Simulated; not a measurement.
# Ir(111) / 5.0 Å vacuum / Ir(111): how fine must the k-mesh be?, part 2 of 2

A convergence test of the meshes for Ir(111) / 5.0 Å vacuum / Ir(111).

unnamed code; plane-wave DFT, PBE, PAW files; density and current solved under bias between two reservoirs (Landauer), atoms on ideal sites; PAW set soft_1.

So far. Step 4 (Transmission mesh of span 50 Å): The biased cycles converged, and the potential of a lead differs from one period to the next by at most 39 meV, within some hundredths of an eV as wanted.

## 5. Transmission mesh of span 90 Å

This rung takes 12×12 points for the density and 40×40 for the transmission; the ladder names a rung by the width, 90 Å, that the transmission's count times the spacing of lattice rows has to reach.

Input file input.yaml:

```yaml
crystal:
  lattice:
    - [2.7148657757, 0.0, 0.0]
    - [-1.3574328878, 2.3511427296, 0.0]
    - [0.0, 0.0, 63.3335724705]
  atoms:
    - { symbol: Ir, position: [0.0, 0.0, 0.1105258985] }
    - { symbol: Ir, position: [0.3333333333, 0.6666666667, 0.1455259551] }
    - { symbol: Ir, position: [0.6666666667, 0.3333333333, 0.1805260117] }
    - { symbol: Ir, position: [0.0, 0.0, 0.2155260684] }
    - { symbol: Ir, position: [0.3333333333, 0.6666666667, 0.250526125] }
    - { symbol: Ir, position: [0.6666666667, 0.3333333333, 0.2855261816] }
    - { symbol: Ir, position: [0.0, 0.0, 0.3205262383] }
    - { symbol: Ir, position: [0.3333333333, 0.6666666667, 0.3555262949] }
    - { symbol: Ir, position: [0.6666666667, 0.3333333333, 0.3905263516] }
    - { symbol: Ir, position: [0.0, 0.0, 0.4255264082] }
    - { symbol: Ir, position: [0.3333333333, 0.6666666667, 0.4605264648] }
    - { symbol: Ir, position: [0.0, 0.0, 0.5394735352] }
    - { symbol: Ir, position: [0.3333333333, 0.6666666667, 0.5744735918] }
    - { symbol: Ir, position: [0.6666666667, 0.3333333333, 0.6094736484] }
    - { symbol: Ir, position: [0.0, 0.0, 0.6444737051] }
    - { symbol: Ir, position: [0.3333333333, 0.6666666667, 0.6794737617] }
    - { symbol: Ir, position: [0.6666666667, 0.3333333333, 0.7144738184] }
    - { symbol: Ir, position: [0.0, 0.0, 0.749473875] }
    - { symbol: Ir, position: [0.3333333333, 0.6666666667, 0.7844739316] }
    - { symbol: Ir, position: [0.6666666667, 0.3333333333, 0.8194739883] }
    - { symbol: Ir, position: [0.0, 0.0, 0.8544740449] }
    - { symbol: Ir, position: [0.3333333333, 0.6666666667, 0.8894741015] }
kpoints:
  mp_grid: { grid: [12, 12, 1] }
hamiltonian:
  xc: pbe
  pseudopotentials: { kind: paw, paw: { folder: soft_1 } }
scf:
  occupations: { method: fermi_dirac, width: 0.1 }
  max_iter: 80
output:
  current_voltage:
    leads: [[4, 5], [15, 16]]
    bias: [0.5]
    kmesh: [40, 40]
    de: 0.036
    electrode_ends: [10, 11]
  write_potential: true
  write_density: true
  volumetric_format: npy
```

On the command line:

```console
dft run input.yaml --threads 4 --pin off --max-ram 15360MiB --backend cpu --events-out ev --progress --plain --runs-dir out
```

Numbers of over 12 decimals in the logs are rounded to 6 here.

Log:

```text
[...]
Crystal: 22 atoms, lattice volume = 404.261 Å³
Basis set: ecut = 420 eV, 7993 PW (Γ)
Bands: 225, of which v1, the nominal top of the filled ones, is band 187 counted from 1 (186 counted from 0)
Symmetry: 12 space group operations
[...]
k-points: 19 of 144
[...]
SCF iter  11: F=-262607.048632 eV  HF=-262607.048632 eV  |F-HF|=6.17e-9  |Δ(HF+E_count)|=   1.14e-8  Δρ=1.22e-6  dr2=1.09e-8  ethr=2.67e-11  ⟨swp⟩=12.0  Hψ=13059  notcnv=0
SCF 1 converged in 11 iterations: F = -262607.048632 eV  dr2 = 1.09e-8
[...]
bias +0 V, iteration  1: dr2 1.65e-2 eV, mean Fermi level 18.5552 eV
bias +0 V, iteration  2: dr2 4.17e-3 eV, mean Fermi level 18.5594 eV
bias +0 V, iteration  3: dr2 2.28e-4 eV, mean Fermi level 18.5579 eV
bias +0 V, iteration  4: dr2 1.24e-5 eV, mean Fermi level 18.5582 eV
bias +0 V, iteration  5: dr2 1.21e-6 eV, mean Fermi level 18.5584 eV
bias +0 V, iteration  6: dr2 1.24e-7 eV, mean Fermi level 18.5585 eV
bias +0 V, iteration  7: dr2 1.11e-8 eV, mean Fermi level 18.5585 eV
bias +0.5 V, iteration  1: dr2 5.96e2 eV, mean Fermi level 18.5401 eV
bias +0.5 V, iteration  2: dr2 1.05e2 eV, mean Fermi level 18.5584 eV
bias +0.5 V, iteration  3: dr2 2.62e0 eV, mean Fermi level 18.5586 eV
bias +0.5 V, iteration  4: dr2 5.45e-2 eV, mean Fermi level 18.5591 eV
bias +0.5 V, iteration  5: dr2 5.19e-4 eV, mean Fermi level 18.5592 eV
bias +0.5 V, iteration  6: dr2 3.83e-4 eV, mean Fermi level 18.5592 eV
bias +0.5 V, iteration  7: dr2 8.06e-5 eV, mean Fermi level 18.5591 eV
bias +0.5 V, iteration  8: dr2 8.44e-7 eV, mean Fermi level 18.5590 eV
bias +0.5 V, iteration  9: dr2 6.34e-7 eV, mean Fermi level 18.5590 eV
bias +0.5 V, iteration 10: dr2 8.71e-8 eV, mean Fermi level 18.5590 eV
transmission: 586 of 5852 steps passed
transmission: 1171 of 5852 steps passed
[...]
transmission: 5852 of 5852 steps passed
[...]
SCF converged after 11 iterations
Free energy (F): -262607.048632 eV
[...]
Internal energy: -262606.398332 eV  (E = F + TS)
E sigma→0 (E₀):  -262606.723482 eV
Entropy (-TS):   -0.650301 eV (-29.559 meV/atom)
Fermi energy:    18.554929 eV
[...]
--- Band table (eV; the first three rows and the last of 19) ---
  k-point 0: bands = [... 183 lower, 17.3578, 17.3578, 17.3578, 17.3699, 17.3699, 17.3700, 17.3700, 17.5291, ... 34 higher]
  k-point 1: bands = [... 183 lower, 17.2486, 17.3094, 17.3143, 17.3143, 17.4163, 17.4398, 17.5036, 17.5036, ... 34 higher]
  k-point 2: bands = [... 183 lower, 16.8909, 16.8911, 16.9695, 17.2094, 17.2096, 17.2164, 17.2793, 17.5079, ... 34 higher]
  k-point 18: bands = [... 183 lower, 18.7694, 18.7717, 18.7717, 18.9630, 18.9638, 19.0139, 19.0139, 19.0163, ... 34 higher]
--- Current–voltage curve ---
[...]
electrodes : end at 29.17 and 34.17 Å
  density    : 247 bands, filled at a thermal energy of 1.000e-1 eV; current at 300 K
[...]
At 0 V the conductance is 5.0174e-6 S, 7.8606e13 S/m².
```

Wall time 11 min (4 threads of Arm Neoverse V1, shared host); peak memory 3.5 GiB.

Numbers from this step:

| Item | Value |
| --- | --- |
| free energy | -262607.0486 eV |
| energy at zero smearing | -262606.7235 eV |
| Fermi energy | 18.55 eV |
| conductance at 0 V | 7.86e13 S/m² |
| conductance at 0 V per cell | 0.06476 G₀ |
| current at 0.5 V | 2.12e-6 A |
| voltage drop at 0.5 V | 0.4833 V |
| I/V at the lowest positive bias, per cell | 0.05467 G₀ |

Cell area 6.383 Å². The current through one cell, I by bias:

| bias (V) | current through one cell, I (μA) |
| --- | --- |
| 0.000 | 0 |
| 0.500 | 2.12 |

Curves for up to five of the biases; the window between the two Fermi levels is ±V/2. Table of transmission per spin, zone mean by energy, zero at the mean Fermi level; read off at these points:

| energy (eV) | 0 V | 0.5 V |
| --- | --- | --- |
| -0.540 | - | 0.0600 |
| -0.504 | - | 0.0617 |
| -0.468 | - | 0.0589 |
| -0.432 | - | 0.0579 |
| -0.396 | - | 0.0544 |
| -0.360 | - | 0.0528 |
| -0.324 | - | 0.0526 |
| -0.288 | 0.0629 | 0.0532 |
| -0.252 | 0.0688 | 0.0545 |
| -0.216 | 0.0601 | 0.0595 |
| -0.180 | 0.0621 | 0.0705 |
| -0.144 | 0.0577 | 0.0636 |
| -0.108 | 0.0584 | 0.0541 |
| -0.072 | 0.0639 | 0.0498 |
| -0.036 | 0.0640 | 0.0520 |
| 0.000 | 0.0632 | 0.0508 |
| 0.036 | 0.0666 | 0.0503 |
| 0.072 | 0.0704 | 0.0529 |
| 0.108 | 0.0681 | 0.0499 |
| 0.144 | 0.0587 | 0.0523 |
| 0.180 | 0.0519 | 0.0546 |
| 0.216 | 0.0490 | 0.0529 |
| 0.252 | 0.0511 | 0.0523 |
| 0.288 | 0.0627 | 0.0565 |
| 0.324 | - | 0.0528 |
| 0.360 | - | 0.0486 |
| 0.396 | - | 0.0451 |
| 0.432 | - | 0.0441 |
| 0.468 | - | 0.0438 |
| 0.504 | - | 0.0455 |
| 0.540 | - | 0.0475 |

Open channels of the leads at 0 V, zone mean against energy, zero at the Fermi level:

| energy (eV) | channels left | channels right |
| --- | --- | --- |
| -0.288 | 1.53 | 1.53 |
| -0.252 | 1.55 | 1.55 |
| -0.216 | 1.54 | 1.54 |
| -0.180 | 1.57 | 1.57 |
| -0.144 | 1.55 | 1.55 |
| -0.108 | 1.52 | 1.52 |
| -0.072 | 1.53 | 1.53 |
| -0.036 | 1.55 | 1.55 |
| 0.000 | 1.56 | 1.56 |
| 0.036 | 1.56 | 1.56 |
| 0.072 | 1.59 | 1.59 |
| 0.108 | 1.61 | 1.61 |
| 0.144 | 1.65 | 1.65 |
| 0.180 | 1.64 | 1.64 |
| 0.216 | 1.67 | 1.67 |
| 0.252 | 1.68 | 1.68 |
| 0.288 | 1.69 | 1.69 |

The Hartree potential energy less that at 0 V, planar mean, 0.5 V by z:

z (Å), Hartree potential energy less that at 0 V, planar mean, 0.5 V (eV) and a bar from the least value:
```
        2      0.093 #####################
        4      0.186 ##########################
        6      0.250 ##############################
        8      0.250 ##############################
       10      0.250 ##############################
       12      0.249 ##############################
       14      0.248 ##############################
       16      0.247 ##############################
       18      0.246 ##############################
       20      0.243 ##############################
       22      0.243 ##############################
       24      0.238 #############################
       26      0.239 #############################
       28      0.237 #############################
       30      0.236 #############################
       32     -0.067 ###########
       34     -0.241 
       36     -0.244 
       38     -0.241 
       40     -0.241 #
       42     -0.240 #
       44     -0.242 
       46     -0.243 
       48     -0.246 
       50     -0.248 
       52     -0.249 
       54     -0.249 
       56     -0.249 
       58     -0.238 #
       60     -0.156 ######
       62     -0.063 ###########
```

The conductance at 0 V is 7.9e13 S/m², 7.2 % under the 8.5e13 S/m² of the last finished run.

## 6. Current against the setting

This step: plane-wave DFT, PBE, PAW files; density and current solved under bias between two reservoirs (Landauer), atoms on ideal sites; current against the mesh across the current; PAW set soft_1.

Table of current at 0.5 V by span of the transmission's mesh:

| span of the transmission's mesh (Å) | current at 0.5 V (μA) |
| --- | --- |
| 12.0 | 1.59 |
| 25.0 | 2.00 |
| 50.0 | 2.10 |
| 90.0 | 2.12 |

Table of conductance at 0 V by span of the transmission's mesh:

| span of the transmission's mesh (Å) | conductance at 0 V (S/m²) |
| --- | --- |
| 12.0 | 8.7e13 |
| 25.0 | 5.4e13 |
| 50.0 | 8.5e13 |
| 90.0 | 7.9e13 |

## 7. Summary of results

* current at 0.5 V, least span asked of the mesh across the current 50 Å: 2.097 µA
* current at 0.5 V, least span asked of the mesh across the current 90 Å: 2.118 µA

Over the ladder the current at 0.5 V spans 33 %. Against the dearest finished run (11 min), the cheapest (1.9 min) is 25 % off in the current and the next-dearest (5 min) 0.99 %. The dearest run is a reference, not a converged limit. Both meshes change along the ladder, but the two middle rungs share the density's mesh: between them the current moves by 5.1 %, the effect of the transmission's mesh alone. On every other k-point the current of the dearest run differs by up to 1.1 % (at 0.5 V), a sign, though no proof, that the mesh serves. The drop across the junction at 0.5 V runs from 0.483 to 0.493 V, and the leads' misfit from 24 to 39 meV. Spin-orbit coupling is left out, which matters for Ir.

[Logs are printed without paths, hosts, clocks, repeated set-up lines and the standing remarks that a program may print on its own settings, such as how far it seeks lower states.]

[Hosts, paths, dates, database ids (printed as entryN), source tags and the programs' standing remarks are cut or masked in the printed files.]
